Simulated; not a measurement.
Computed results, one entry a study.

### Co in Ru(0001), 2x2: scattering by a point defect

The cell holds 64 atoms: 63 Ru and 1 Co. Its edges and angles: a = 5.412 Å, b = 5.412 Å, c = 34.255 Å, α = 90.0°, β = 90.0°, γ = 120.0°. It derives from Ru. Regions: lead, 40 atoms (40 Ru); scattering region, 24 atoms (23 Ru and 1 Co). The structure is stacked along c, and the current runs across the ab planes.

- method: plane-wave DFT, PBE, PAW files, collinear spin; relaxation with the lead's layers held; PAW set soft_1 (and 2 further levels or steps)
- program: unnamed code
- settings of one run: cutoff 420 eV, 5×5×1 k-mesh, Fermi-Dirac occupations, smearing width 0.1 eV, face Ru(0001), defect Co, site substitutional, lateral cell 2x2, PAW set soft 1, starting moments on Co, summing to 2 μB
- cost: 3 runs, 38 min in all on 4 threads of Intel Xeon 6975P-C (Granite Rapids), shared host (the runs of this entry)
- notes: The program’s warnings: seeded moment not kept and symmetry narrowed by constraints. One magnetic start was tried, and the two spins conduct in parallel without mixing.
- share of channels that pass, rigid: 0.869
- area resistance, rigid: 0.0833 fΩ m²
- resistivity per at.% from the area resistance, times 3/4, rigid: 1.17 µΩ cm
- share of channels that pass, relaxed: 0.872
- area resistance, relaxed: 0.0874 fΩ m²
- resistivity per at.% from the area resistance, times 3/4, relaxed: 1.23 µΩ cm

The plane of defects adds 0.087 fΩ m². Scaled to one atomic per cent that is 1.6 µΩ cm as it stands and 1.2 with the factor 3/4 for isotropic scattering on a spherical Fermi surface. These are rough estimates of the dilute value, not bounds. One Co in each 2x2 cell reflects 13 % of the lead's channels.

[Hosts, paths, dates, database ids (printed as entryN), source tags and the programs' standing remarks are cut or masked in the printed files.]
